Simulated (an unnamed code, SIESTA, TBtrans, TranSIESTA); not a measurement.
# Green-function transport: Au chain with one Pt atom in line (relaxed at zero bias, lead layers held)

Which level of theory is enough for the transmission of Au chain with one Pt atom in line (relaxed at zero bias, lead layers held)? The current runs along the third cell vector; the first and last atoms are layers of the leads.

Calculated with SIESTA 5.4.2, the unnamed code, TranSIESTA 5.4.2 and TBtrans 5.4.2; PBE, numerical atomic orbitals (DZP), PseudoDojo norm-conserving files converted to PSML; other levels are named step by step, in the first sound run; inputs show where later runs differ.

Report form: the programs' logs are mostly left out.

## (1) Set-up

The cell holds 11 atoms: 10 Au and 1 Pt. Cell: a = 9.000 Å, b = 9.000 Å, c = 28.353 Å, α = 90.0°, β = 90.0°, γ = 90.0°. Regions: left electrode layer, 3 atoms (3 Au); scattering region, 5 atoms (4 Au and 1 Pt); right electrode layer, 3 atoms (3 Au). Vacuum lies along a and b. The structure's axis is c.

## (2) Relaxing the channel

The cell was put together by a script, and a conductance hangs on how the channel binds, so the channel relaxes first, in a cell of fixed length. The input lists the atoms that are held; the electrode layers are among them, since they must match the electrode run.

RELAX.fdf reads:

```
SystemLabel RELAX
NumberOfAtoms 11
NumberOfSpecies 2
%block ChemicalSpeciesLabel
  1 79 Au
  2 78 Pt
%endblock ChemicalSpeciesLabel
LatticeConstant 1.0 Ang
%block LatticeVectors
  9.000000 0.000000 0.000000
  0.000000 9.000000 0.000000
  0.000000 0.000000 28.353200
%endblock LatticeVectors
AtomicCoordinatesFormat Ang
%block AtomicCoordinatesAndAtomicSpecies
  4.500000 4.500000 1.300000 1
  4.500000 4.500000 3.900000 1
  4.500000 4.500000 6.500000 1
  4.500000 4.500000 9.100000 1
  4.500000 4.500000 11.700000 1
  4.500000 4.500000 14.176600 2
  4.500000 4.500000 16.653200 1
  4.500000 4.500000 19.253200 1
  4.500000 4.500000 21.853200 1
  4.500000 4.500000 24.453200 1
  4.500000 4.500000 27.053200 1
%endblock AtomicCoordinatesAndAtomicSpecies
XC.Functional GGA
XC.Authors PBE
PAO.BasisSize DZP
PAO.EnergyShift 0.01 Ry
PAO.SplitNorm 0.15
Mesh.Cutoff 300 Ry
ElectronicTemperature 800 K
Spin non-polarized
MaxSCFIterations 100
SCF.MustConverge false
SCF.DM.Tolerance 0.0002
SCF.H.Tolerance 0.002 eV
SCF.Mixer.Method Pulay
SCF.Mixer.Weight 0.1
SCF.Mixer.History 10
WriteMullikenPop 1
%block kgrid.MonkhorstPack
  1 0 0 0.0
  0 1 0 0.0
  0 0 4 0.0
%endblock kgrid.MonkhorstPack
MD.TypeOfRun Broyden
MD.Steps 40
MD.MaxForceTol 0.05 eV/Ang
MD.MaxDispl 0.15 Ang
Geometry.Must.Converge false
WriteForces true
WriteMDXmol true
%block Geometry.Constraints
  atom [1 -- 3]
  atom [9 -- 11]
%endblock Geometry.Constraints
```

Launch:

```
> OMP_NUM_THREADS=1 mpirun -n 2 siesta RELAX.fdf > relax.out
```

Hardware: 2 MPI ranks of Arm Neoverse V2, shared host.

Step by step:

```csv
step,energy less that of the first step (eV)
1,0.0000
2,-0.0115
3,-0.0178
```

The atoms that moved most (Å):

```csv
atom,dx,dy,dz,length
Au7,0.000,0.000,0.042,0.042
Au5,0.000,0.000,-0.042,0.042
Au4,0.000,0.000,-0.019,0.019
Au8,0.000,0.000,0.019,0.019
```

This step gave:

- free energy: -43837.3827 eV
- Fermi energy: -5.157 eV
- orbitals: 209
- largest force component on a free atom: 0.03652 eV/Å
- geometry steps: 4

The path lists 3 of the run's 4 geometries; the energy of the last one is missing from the table. From the first geometry to the last the energy changes by -0.0194 eV.

## (3) The same cell by plane waves

This step: PBE, plane waves with PAW; transmission by layers (unnamed code).

Plane waves have no basis tied to the atoms, so this run checks the orbital bases from outside. It uses PAW potentials and a periodic cell whose end atoms stand for the leads. Level: PBE, plane waves with PAW; transmission by layers.

input.yaml reads:

```yaml
crystal:
  lattice:
    - [9.0, 0.0, 0.0]
    - [0.0, 9.0, 0.0]
    - [0.0, 0.0, 28.3532]
  atoms:
    - { symbol: Au, position: [0.5000000001, 0.5000000001, 0.0458502039] }
    - { symbol: Au, position: [0.5000000001, 0.5000000001, 0.1375506116] }
    - { symbol: Au, position: [0.5000000001, 0.5000000001, 0.2292510193] }
    - { symbol: Au, position: [0.5000000001, 0.5000000001, 0.3202962856] }
    - { symbol: Au, position: [0.5000000001, 0.5000000001, 0.4111725319] }
    - { symbol: Pt, position: [0.5000000001, 0.5000000001, 0.5000000011] }
    - { symbol: Au, position: [0.5000000001, 0.5000000001, 0.5888274683] }
    - { symbol: Au, position: [0.5000000001, 0.5000000001, 0.6797037097] }
    - { symbol: Au, position: [0.5000000001, 0.5000000001, 0.7707489809] }
    - { symbol: Au, position: [0.5000000001, 0.5000000001, 0.8624493886] }
    - { symbol: Au, position: [0.5000000001, 0.5000000001, 0.9541497963] }
kpoints:
  mp_grid: { grid: [1, 1, 3] }
hamiltonian:
  xc: pbe
scf:
  occupations: { method: fermi_dirac, width: 0.05 }
output:
  transmission:
    leads: [[0, 1]]
    e_range: [-2.0, 2.0]
    de: 0.05
    kmesh: [1, 1]
    reduced_basis: true
  write_potential: true
  write_density: true
  volumetric_format: npy
```

Launch:

```
> dft run input.yaml --threads 2 --pin off --max-ram 4096MiB --backend cpu --events-out ev --progress --plain --runs-dir out
```

It took 1.9 min on 2 threads; peak memory 2.8 GiB; 3 min of CPU time.

This step gave:

| Quantity | Value |
| --- | --- |
| free energy | -143998.1738 eV |
| transmission at the Fermi level | 0.7779 |

One spin. Table of transmission by energy, zero at the Fermi level:

```csv
energy (eV),transmission
-2.000,1.97
-1.800,1.90
-1.600,1.73
-1.400,1.63
-1.200,1.22
-1.000,1.81
-0.950,2.06
-0.800,2.01
-0.600,1.90
-0.400,1.70
-0.200,1.56
0.000,0.778
0.200,0.949
0.400,0.972
0.600,0.982
0.800,0.988
1.000,0.992
1.200,0.994
1.400,0.995
1.600,0.996
1.800,0.996
2.000,0.996
```

One spin. Open channels of the lead against energy, zero at the Fermi level:

```csv
energy (eV),open channels of the lead
-2.00,3
-1.90,3
-1.80,3
-1.70,3
-1.55,3
-1.45,3
-1.35,5
-1.25,5
-1.15,5
-1.05,5
-0.90,6
-0.80,4
-0.70,4
-0.60,4
-0.50,4
-0.40,4
-0.25,4
-0.15,4
-0.05,3
0.00,1
0.05,1
0.15,1
0.25,1
0.40,1
0.50,1
0.60,1
0.70,1
0.80,1
0.90,1
1.05,1
1.15,1
1.25,1
1.35,1
1.45,1
1.55,1
1.70,1
1.80,1
1.90,1
2.00,1
```

The transmission at the Fermi level is 0.778.

At the Fermi level the transmission is 0.778.

## (4) One principal layer of the lead

This step: PBE, numerical atomic orbitals (DZP), PseudoDojo norm-conserving files converted to PSML; periodic bulk run (SIESTA 5.4.2).

System of this step: principal layer of the lead. The cell holds 3 atoms: 3 Au. Cell: a = 9.000 Å, b = 9.000 Å, c = 7.800 Å, α = 90.0°, β = 90.0°, γ = 90.0°. Vacuum lies along a and b. The structure's axis is c.

The half-infinite leads enter through self-energies, which come from the Hamiltonian of one bulk principal layer. This run also gives the lead's Fermi level, to which the junction is matched.

ELEC.fdf reads:

```
SystemLabel ELEC
NumberOfAtoms 3
NumberOfSpecies 2
%block ChemicalSpeciesLabel
  1 79 Au
  2 78 Pt
%endblock ChemicalSpeciesLabel
LatticeConstant 1.0 Ang
%block LatticeVectors
  9.000000 0.000000 0.000000
  0.000000 9.000000 0.000000
  0.000000 0.000000 7.800000
%endblock LatticeVectors
AtomicCoordinatesFormat Ang
%block AtomicCoordinatesAndAtomicSpecies
  4.500000 4.500000 1.300000 1
  4.500000 4.500000 3.900000 1
  4.500000 4.500000 6.500000 1
%endblock AtomicCoordinatesAndAtomicSpecies
XC.Functional GGA
XC.Authors PBE
PAO.BasisSize DZP
PAO.EnergyShift 0.01 Ry
PAO.SplitNorm 0.15
Mesh.Cutoff 300 Ry
ElectronicTemperature 300 K
Spin non-polarized
MaxSCFIterations 200
SCF.MustConverge true
SCF.DM.Tolerance 0.0001
SCF.H.Tolerance 0.001 eV
SCF.Mixer.Method Pulay
SCF.Mixer.Weight 0.1
SCF.Mixer.History 10
WriteMullikenPop 1
%block kgrid.MonkhorstPack
  1 0 0 0.0
  0 1 0 0.0
  0 0 40 0.0
%endblock kgrid.MonkhorstPack
Diag.ParallelOverK true
TS.HS.Save true
TS.DE.Save true
```

Launch:

```
> OMP_NUM_THREADS=1 mpirun -n 2 siesta ELEC.fdf > dzp.lead.out
```

Numbers from this step:

```yaml
free_energy: -12086.7071 eV
fermi_energy: -5.226 eV
orbitals: 57
largest_coupling_past_the_next_principal_layer: 0 eV
```

SIESTA lists orbital radii in bohr. The longest on the lead's atoms, 6.13 bohr, is 3.24 Å, so two such orbitals overlap up to 6.49 Å; the nearest atoms of layers two apart are 10.40 Å apart. The projectors of the pseudopotentials let the Hamiltonian reach a little farther than the overlap.

A principal layer may touch only the next one. The stored Hamiltonian has no element past the next layer.

## (5) Self-consistent junction, 0 V, case PBE, DZP

This step: PBE, numerical atomic orbitals (DZP), PseudoDojo norm-conserving files converted to PSML; open system by non-equilibrium Green functions (TranSIESTA 5.4.2).

System of this step: Au chain with one Pt atom in line as built, then relaxed. The cell holds 11 atoms: 10 Au and 1 Pt. Its edges and angles: a = 9.000 Å, b = 9.000 Å, c = 28.353 Å, α = 90.0°, β = 90.0°, γ = 90.0°. Regions: left electrode layer, 3 atoms (3 Au); scattering region, 5 atoms (4 Au and 1 Pt); right electrode layer, 3 atoms (3 Au). Vacuum lies along a and b. The structure's axis is c.

The scattering region is made self-consistent with the leads attached; the density comes from a contour in the complex plane, and the charge is free to flow in or out.

DEV.fdf reads:

```
SystemLabel DEV
NumberOfAtoms 11
NumberOfSpecies 2
%block ChemicalSpeciesLabel
  1 79 Au
  2 78 Pt
%endblock ChemicalSpeciesLabel
LatticeConstant 1.0 Ang
%block LatticeVectors
  9.000000 0.000000 0.000000
  0.000000 9.000000 0.000000
  0.000000 0.000000 28.353200
%endblock LatticeVectors
AtomicCoordinatesFormat Ang
%block AtomicCoordinatesAndAtomicSpecies
  4.500000 4.500000 1.300000 1
  4.500000 4.500000 3.900000 1
  4.500000 4.500000 6.500000 1
  4.500000 4.500000 9.081425 1
  4.500000 4.500000 11.658057 1
  4.500000 4.500000 14.176600 2
  4.500000 4.500000 16.695143 1
  4.500000 4.500000 19.271775 1
  4.500000 4.500000 21.853200 1
  4.500000 4.500000 24.453200 1
  4.500000 4.500000 27.053200 1
%endblock AtomicCoordinatesAndAtomicSpecies
XC.Functional GGA
XC.Authors PBE
PAO.BasisSize DZP
PAO.EnergyShift 0.01 Ry
PAO.SplitNorm 0.15
Mesh.Cutoff 300 Ry
ElectronicTemperature 300 K
Spin non-polarized
MaxSCFIterations 200
SCF.MustConverge true
SCF.DM.Tolerance 0.002
SCF.H.Tolerance 0.03 eV
TS.SCF.DM.Tolerance 0.0001
TS.SCF.H.Tolerance 2.205e-04 Ry
SCF.Mixer.Method Pulay
SCF.Mixer.Weight 0.1
SCF.Mixer.History 10
WriteMullikenPop 1
%block kgrid.MonkhorstPack
  1 0 0 0.0
  0 1 0 0.0
  0 0 6 0.0
%endblock kgrid.MonkhorstPack
%block TS.Elecs
  Left
  Right
%endblock TS.Elecs
%block TS.Elec.Left
  HS ELEC.TSHS
  DM-init bulk
  chemical-potential Left
  semi-inf-direction -A3
  electrode-position 1
  bulk true
  Eta 0.0001 eV
  Out-of-core true
  tbt.Out-of-core false
%endblock TS.Elec.Left
%block TS.Elec.Right
  HS ELEC.TSHS
  DM-init bulk
  chemical-potential Right
  semi-inf-direction +A3
  electrode-position end -1
  bulk true
  Eta 0.0001 eV
  Out-of-core true
  tbt.Out-of-core false
%endblock TS.Elec.Right
%block TS.ChemPots
  Left
  Right
%endblock TS.ChemPots
%block TS.ChemPot.Left
  mu V/2
  contour.eq
    begin
      C-Left
      T-Left
    end
%endblock TS.ChemPot.Left
%block TS.Contour.C-Left
  part circle
  from -130.0 eV + V/2 to -10 kT + V/2
  points 40
  method g-legendre
%endblock TS.Contour.C-Left
%block TS.Contour.T-Left
  part tail
  from prev to inf
  points 10
  method g-fermi
%endblock TS.Contour.T-Left
%block TS.ChemPot.Right
  mu -V/2
  contour.eq
    begin
      C-Right
      T-Right
    end
%endblock TS.ChemPot.Right
%block TS.Contour.C-Right
  part circle
  from -130.0 eV - V/2 to -10 kT - V/2
  points 40
  method g-legendre
%endblock TS.Contour.C-Right
%block TS.Contour.T-Right
  part tail
  from prev to inf
  points 10
  method g-fermi
%endblock TS.Contour.T-Right
TS.Elecs.Neglect.Principal true
TS.Contours.Eq.Pole 2.5 eV
%block TS.Contours.nEq
  neq
%endblock TS.Contours.nEq
%block TS.Contour.nEq.neq
  part line
  from -|V|/2 - 5 kT to |V|/2 + 5 kT
  delta 0.02 eV
  method mid-rule
%endblock TS.Contour.nEq.neq
SaveElectrostaticPotential true
DM.UseSaveDM true
SolutionMethod transiesta
TS.Voltage 0 eV
TS.SCF.dQ.Converge false
TS.Contours.nEq.Eta 0.005 eV
```

Launch:

```
> OMP_NUM_THREADS=1 mpirun -n 2 siesta DEV.fdf > dzp.scf0.out
```

Hardware: 2 MPI ranks.

This step gave:

```yaml
orbitals: 209
excess_charge_of_the_open_region: 0.00262 e
```

The open region is not held to a fixed charge; it ends 0.0026 electron over neutrality, which is small.

## (6) T(E) at 0 V, case PBE, DZP

This step: PBE, numerical atomic orbitals (DZP), PseudoDojo norm-conserving files converted to PSML; open system by non-equilibrium Green functions (TBtrans 5.4.2).

T(E) comes from the Green function of the saved Hamiltonian with both leads attached, energy by energy.

TBT.fdf reads:

```
TS.Voltage 0 eV
%block TBT.k
  1 0 0 0.0
  0 1 0 0.0
  0 0 1 0.0
%endblock TBT.k
%block TBT.Contour.line
  from -2.0125 eV to 2.0125 eV
  delta 0.025 eV
  method mid-rule
%endblock TBT.Contour.line
TBT.T.Bulk true
TBT.DOS.Gf true
TBT.T.Eig 3
TBT.Elecs.Eta 0.0001 eV
TBT.DOS.A true
TBT.Current.Orb true
%include DEV.fdf
```

Launch:

```
> OMP_NUM_THREADS=1 mpirun -n 2 tbtrans TBT.fdf > dzp.tbt0.out
```

Hardware: 2 MPI ranks.

Numbers from this step:

| Property | Result |
| --- | --- |
| transmission at the Fermi level | 0.7573 |
| open channels of the lead | 0.9996 |
| conductance | 0.8878 G₀ |
| thermopower | 14.19 μV/K |

One spin. The transmission by energy, zero at the Fermi level:

```csv
energy (eV),transmission
-2.000,2.01
-1.800,1.87
-1.600,1.69
-1.400,1.63
-1.350,1.75
-1.225,1.09
-1.200,1.09
-1.075,1.65
-1.000,1.37
-0.800,1.78
-0.600,1.82
-0.400,1.86
-0.200,1.93
0.000,0.757
0.200,0.973
0.400,0.986
0.600,0.989
0.800,0.990
1.000,0.991
1.200,0.990
1.400,0.990
1.600,0.990
1.800,0.989
2.000,0.989
```

Mulliken DOS an atom, one spin over height of the atomic layer and energy from the Fermi level.

Values in states/eV, 22 rows by 5 columns, each cell a mean:
```
 0.1  0.1  0.1  0.1  0.1
 0.1  0.1  0.1  0.1  0.1
 0.1  0.1  0.1  0.1  0.1
 0.1  0.1  0.1  0.1  0.1
 0.1  0.1  0.1  0.1  0.1
 0.1  0.1  0.1  0.1  0.1
 0.1  0.1  0.1  0.1  0.1
 0.1  0.1  0.1  0.1  0.1
 0.1  0.1  0.2  0.1  0.1
 0.1  0.1  0.2  0.1  0.1
 0.1  0.2  0.7  0.2  0.1
 0.7  1.1 14.2  1.1  0.7
 0.8  0.4  1.2  0.4  0.8
 1.0  0.4  0.8  0.4  1.0
 1.2  0.4  0.7  0.4  1.2
 2.1  0.5  0.6  0.5  2.1
 4.5  1.3  0.5  1.3  4.5
 2.0  0.8  0.4  0.8  2.0
 1.3  2.4  1.3  2.4  1.3
 0.9  0.5  0.3  0.5  0.9
 0.8  0.5  0.3  0.5  0.8
 0.7  0.5  0.3  0.5  0.7
```
Columns: height of the atomic layer (Å) from 9.08 to 19.3; rows upwards: energy from the Fermi level (eV) from -2 to 2.

One spin. Table of open channels of the lead by energy, zero at the Fermi level:

energy (eV), open channels of the lead and a bar from the least value:
```
   -2.000       3.00 ############
   -1.900       3.00 ############
   -1.800       3.00 ############
   -1.700       3.00 ############
   -1.600       3.00 ############
   -1.500       3.00 ############
   -1.400       3.00 ############
   -1.300       3.00 ############
   -1.200       3.00 ############
   -1.100       4.99 ########################
   -1.000       5.99 ##############################
   -0.900       5.99 ##############################
   -0.800       5.99 ##############################
   -0.700       4.00 ##################
   -0.600       4.00 ##################
   -0.500       4.00 ##################
   -0.400       4.00 ##################
   -0.300       4.00 ##################
   -0.200       4.00 ##################
   -0.100       3.00 ############
    0.000       1.00 
    0.100       1.00 
    0.200       1.00 
    0.300       1.00 
    0.400       1.00 
    0.500       1.00 
    0.600       1.00 
    0.700       1.00 
    0.800       1.00 
    0.900       1.00 
    1.000       1.00 
    1.100       1.00 
    1.200       1.00 
    1.300       1.00 
    1.400       1.00 
    1.500       1.00 
    1.600       1.00 
    1.700       1.00 
    1.800       1.00 
    1.900       1.00 
    2.000       1.00
```

The density of states, device has structure finer than the step of the table below, so its rows give means over 0.2 eV, whole bins alone (the curve runs from -2 to 2 eV). Peaks (eV: height): -1.32: 18.6, -1.07: 27.7, -0.10: 51.0.

One spin; device region. Table of density of states, device by energy, zero at the Fermi level; means over each step:

energy (eV), density of states, device (states/eV) and a bar:
```
     -1.8        3.0 ########
     -1.6        3.3 #########
     -1.4        6.8 ####################
     -1.2        5.7 ################
     -1.0       10.1 ##############################
     -0.8        5.5 ################
     -0.6        3.8 ###########
     -0.4        3.6 ##########
     -0.2        6.9 ####################
      0.0        8.6 #########################
      0.2        0.8 #
      0.4        0.6 #
      0.6        0.6 #
      0.8        0.5 
      1.0        0.5 
      1.2        0.4 
      1.4        0.4 
      1.6        0.4 
      1.8        0.4
```

Eigenchannel transmission against energy, zero at the Fermi level:

```csv
energy (eV),channel 1,channel 2,channel 3
-2.000,0.858,0.578,0.578
-1.900,0.842,0.555,0.555
-1.800,0.824,0.524,0.524
-1.700,0.804,0.489,0.489
-1.600,0.786,0.453,0.453
-1.500,0.779,0.420,0.420
-1.400,0.850,0.392,0.392
-1.300,0.368,0.368,0.146
-1.200,0.390,0.349,0.349
-1.100,0.335,0.335,0.205
-1.000,0.608,0.326,0.326
-0.900,0.853,0.323,0.323
-0.800,0.959,0.324,0.324
-0.700,0.996,0.330,0.330
-0.600,0.999,0.342,0.342
-0.500,0.990,0.360,0.360
-0.400,0.979,0.384,0.384
-0.300,0.967,0.415,0.415
-0.200,0.952,0.450,0.450
-0.100,0.809,0.461,0.461
0.000,0.757,2.0e-4,2.0e-4
0.100,0.946,1.6e-8,1.6e-8
0.200,0.973,1.2e-9,1.2e-9
0.300,0.982,2.2e-10,2.2e-10
0.400,0.986,6.4e-11,6.4e-11
0.500,0.988,2.3e-11,2.3e-11
0.600,0.989,9.9e-12,9.9e-12
0.700,0.990,4.8e-12,4.8e-12
0.800,0.990,2.6e-12,2.6e-12
0.900,0.991,1.5e-12,1.5e-12
1.000,0.991,9.0e-13,9.0e-13
1.100,0.990,5.9e-13,5.9e-13
1.200,0.990,4.0e-13,4.0e-13
1.300,0.990,2.9e-13,2.9e-13
1.400,0.990,2.1e-13,2.1e-13
1.500,0.990,1.7e-13,1.7e-13
1.600,0.990,1.3e-13,1.3e-13
1.700,0.990,1.1e-13,1.1e-13
1.800,0.989,9.3e-14,9.3e-14
1.900,0.989,8.2e-14,8.2e-14
2.000,0.989,7.4e-14,7.4e-14
```

The conductance is 0.888 G0. That is a thermal mean; T at the Fermi level itself gives 0.757 G0. By hand: With G0 = 2e²/h = 77.48 µS, G = 0.888 × 77.48 µS = 68.8 µS, a resistance of 14.5 kΩ.

## (7) The junction at zero bias, case periodic cell

This step: PBE, numerical atomic orbitals (DZP), PseudoDojo norm-conserving files converted to PSML; periodic run of the junction (SIESTA 5.4.2).

Changed here: periodic cell. A periodic run needs no contour and no self-energies in its cycle; at zero bias it agrees with the open one where the leads screen well.

Changes to DEV.fdf since step 5:

```diff
@@ -37,6 +37,4 @@
 SCF.MustConverge true
-SCF.DM.Tolerance 0.002
-SCF.H.Tolerance 0.03 eV
-TS.SCF.DM.Tolerance 0.0001
-TS.SCF.H.Tolerance 2.205e-04 Ry
+SCF.DM.Tolerance 0.0001
+SCF.H.Tolerance 0.001 eV
 SCF.Mixer.Method Pulay
@@ -133,5 +131,3 @@
 DM.UseSaveDM true
-SolutionMethod transiesta
-TS.Voltage 0 eV
-TS.SCF.dQ.Converge false
-TS.Contours.nEq.Eta 0.005 eV
+SolutionMethod diagon
+TS.HS.Save true
```

Launch:

```
> OMP_NUM_THREADS=1 mpirun -n 2 siesta DEV.fdf > periodic.scf0.out
```

Counted from each run's Fermi level, the end layer's on-site energies lie 0.034 eV from those of the bulk electrode, a small step on average.

## (8) T(E) at 0 V, case periodic cell

This step: PBE, numerical atomic orbitals (DZP), PseudoDojo norm-conserving files converted to PSML; Hamiltonian of the periodic cell between leads' self-energies (TBtrans 5.4.2).

Changes to TBT.fdf since step 6:

```diff
@@ -1,2 +1,3 @@
 TS.Voltage 0 eV
+TBT.HS DEV.TSHS
 %block TBT.k
```

Launch:

```
> OMP_NUM_THREADS=1 mpirun -n 2 tbtrans TBT.fdf > periodic.tbt0.out
```

One spin. Transmission against energy, zero at the Fermi level:

energy (eV), transmission and a bar from the least value:
```
   -2.000       2.06 ##############################
   -1.800       1.89 ##########################
   -1.600       1.70 ######################
   -1.400       1.61 ####################
   -1.350       1.73 #######################
   -1.200       1.09 #########
   -1.075       1.65 #####################
   -1.000       1.38 ###############
   -0.800       1.81 #########################
   -0.600       1.84 #########################
   -0.400       1.86 ##########################
   -0.225       1.90 ###########################
   -0.200       1.90 ###########################
    0.000       0.69 
    0.200       0.96 ######
    0.400       0.98 ######
    0.600       0.98 ######
    0.800       0.99 ######
    1.000       0.99 ######
    1.200       0.99 ######
    1.400       0.99 #######
    1.600       0.99 #######
    1.800       0.99 #######
    2.000       0.99 #######
```

The conductance is 0.816 G0, 8.1 % under that of the case PBE, DZP. That is a thermal mean; T at the Fermi level itself gives 0.695 G0.

(Continued in part 2 of 2.)

[Logs are printed without paths, hosts, clocks, repeated set-up lines and the standing remarks that a program may print on its own settings, such as how far it seeks lower states.]

[Hosts, paths, dates, database ids (printed as entryN), source tags and the programs' standing remarks are cut or masked in the printed files.]
